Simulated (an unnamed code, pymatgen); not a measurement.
# What cell gives these lines?

Radiation: neutrons of λ = 1.622 Å. One phase. Its formula is MgMn2Al2.

Simulated with pymatgen: kinematic powder neutron diffraction, constant wavelength, bound coherent scattering lengths of natural elements, Lorentz factor 1/(sin² θ cos θ), nuclear scattering alone; isotropic B of 1.07 Å² (Mn), 1.57 Å² (Al) and 1.38 Å² (Mg). Listed are lines of intensity 0.1 or more between 10° and 80°.

| 2θ (°) | I |
| --- | --- |
| 16.223 | 100.0 |
| 32.783 | 9.0 |
| 34.531 | 86.2 |
| 34.682 | 33.7 |
| 38.372 | 0.3 |
| 48.352 | 9.7 |
| 48.467 | 30.9 |
| 49.636 | 2.2 |
| 50.086 | 4.7 |
| 52.568 | 38.0 |
| 60.767 | 10.6 |
| 61.968 | 20.7 |
| 62.260 | 4.4 |
| 64.904 | 2.2 |
| 68.721 | 0.2 |
| 71.899 | 27.9 |
| 72.826 | 0.9 |
| 73.185 | 9.3 |
| 75.199 | 19.2 |
| 79.238 | 28.4 |

Q: What are the crystal system, the lattice parameters and the possible space groups?

A cell with tetragonal axes accounts for every line: 1/d² = (h² + k²)/a² + l²/c². Least squares over the listed lines gives 1/a² = 0.066966 and 1/c² = 0.007567 Å⁻².

| 2θ (°) | 1/d² obs | hkl | 1/d² calc |
| --- | --- | --- | --- |
| 16.223 | 0.03027 | 002 | 0.03027 |
| 32.783 | 0.12108 | 004 | 0.12108 |
| 34.531 | 0.13393 | 110 | 0.13393 |
| 34.682 | 0.13507 | 103 | 0.13507 |
| 38.372 | 0.16421 | 112 | 0.16420 |
| 48.352 | 0.25501 | 114 | 0.25501 |
| 48.467 | 0.25615 | 105 | 0.25615 |
| 49.636 | 0.26786 | 200 | 0.26786 |
| 50.086 | 0.27243 | 006 | 0.27243 |
| 52.568 | 0.29814 | 202 | 0.29813 |
| 60.767 | 0.38895 | 204 | 0.38894 |
| 61.968 | 0.40293 | 213 | 0.40294 |
| 62.260 | 0.40636 | 116 | 0.40636 |
| 64.904 | 0.43777 | 107 | 0.43777 |
| 68.721 | 0.48432 | 008 | 0.48431 |
| 71.899 | 0.52401 | 215 | 0.52402 |
| 72.826 | 0.53573 | 220 | 0.53573 |
| 73.185 | 0.54029 | 206 | 0.54029 |
| 75.199 | 0.56600 | 222 | 0.56600 |
| 79.238 | 0.61825 | 118 | 0.61825 |

Cell: a = 3.8643 Å, c = 11.4955 Å; volume 171.7 Å³.

All indices obey h+k+l=2n, so the lattice is body-centred (I). The space group sets no further condition on zones or rows. Absences alone leave I4, I-4, I4/m, I422, I4mm, I-4m2, I-42m and I4/mmm; intensities must choose among them.

In the model, 2 formula units of MgMn2Al2 fill the cell, 17.2 Å³ a site, density 3.64 g/cm³.

Structure used (MgMn2Al2, I4/mmm (no. 139)):

```
site  atom    x    y       z
  4d    Mn    0  1/2     1/4
  4e    Al  1/2  1/2  0.1109
  2a    Mg    0    0       0
```

The structure is made up (other elements in a known structure type) and was relaxed with DFT (PBE) in that symmetry; it need not be stable.

Wall times of the underlying runs (MgMn2Al2), all on 4 threads of Arm Neoverse V1, shared host:

| program | run | level | atoms | k-mesh | cutoff | wall time |
| --- | --- | --- | --- | --- | --- | --- |
| pymatgen | neutron powder pattern | – | – | – | – | 1.6 s |
| unnamed code | cell relaxation | PBE, spin-polarised | 5 | 9×9×9 | 420 eV | 62 s |

[Logs are printed without paths, hosts, clocks, repeated set-up lines and the standing remarks that a program may print on its own settings, such as how far it seeks lower states.]

[A formula made up here can match a known compound.]
